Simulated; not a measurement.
Records of electronic-structure calculations.

```
! title: NaMgI3 (built on the sites of a database entry of CsMgF3): from the cell to its phonons
! method: DFT r2SCAN, scalar-relativistic, plane waves, PAW
! program: unnamed code
! settings of one run: cutoff 500 eV, 4×4×4 k-mesh, 2×2×2 q-mesh, fixed occupations
! cost: 2 runs, 10 min in all on 8 threads of Arm Neoverse V2, shared host (the runs of this entry)
! notes: The structure was built from a prototype and need not be the compound’s stable phase. The program’s warnings: vibrations at or below zero. Spin-orbit coupling is left out, which can matter for the heavy elements here. The starting cell was built on a prototype and not taken from a measurement, so the phase need not exist. With the macroscopic field of the longitudinal modes the top of the zone-centre spectrum lies at 228 cm⁻¹, against 163 cm⁻¹ without it. With the field response the log warns that the k mesh is coarse for the force constants too, so the frequencies may not be converged. [rest of the remark cut]
! space group (within 0.01 Å): Pm-3m
! volume per atom: 38.8 Å³
! gap on the k-mesh: 1.82 eV
! highest optical mode at the zone centre (no LO-TO term): 163 cm⁻¹
! top of the zone-centre spectrum with the field: 228 cm⁻¹
! lowest optical zone-centre mode: -76.2 cm⁻¹
! mean high-frequency dielectric constant: 3.52
! largest Born charge (third of the trace): 2.63 e
! lowest mode on the q mesh (acoustic modes at Γ apart): -76.2 cm⁻¹
! highest frequency on the path or at a solved wavevector: 228 cm⁻¹
! imaginary modes on the 2×2×2 q mesh: yes
CELL_PARAMETERS angstrom
5.78842 0.00000 0.00000
0.00000 5.78842 0.00000
0.00000 0.00000 5.78842
ATOMIC_POSITIONS crystal
Na 0.00000 0.00000 0.00000
Mg 0.50000 0.50000 0.50000
I 0.00000 0.50000 0.50000
I 0.50000 0.00000 0.50000
I 0.50000 0.50000 0.00000
```

[Logs are printed without paths, hosts, clocks, repeated set-up lines and the standing remarks that a program may print on its own settings, such as how far it seeks lower states.]

[Hosts, paths, dates, database ids (printed as entryN), source tags and the programs' standing remarks are cut or masked in the printed files.]
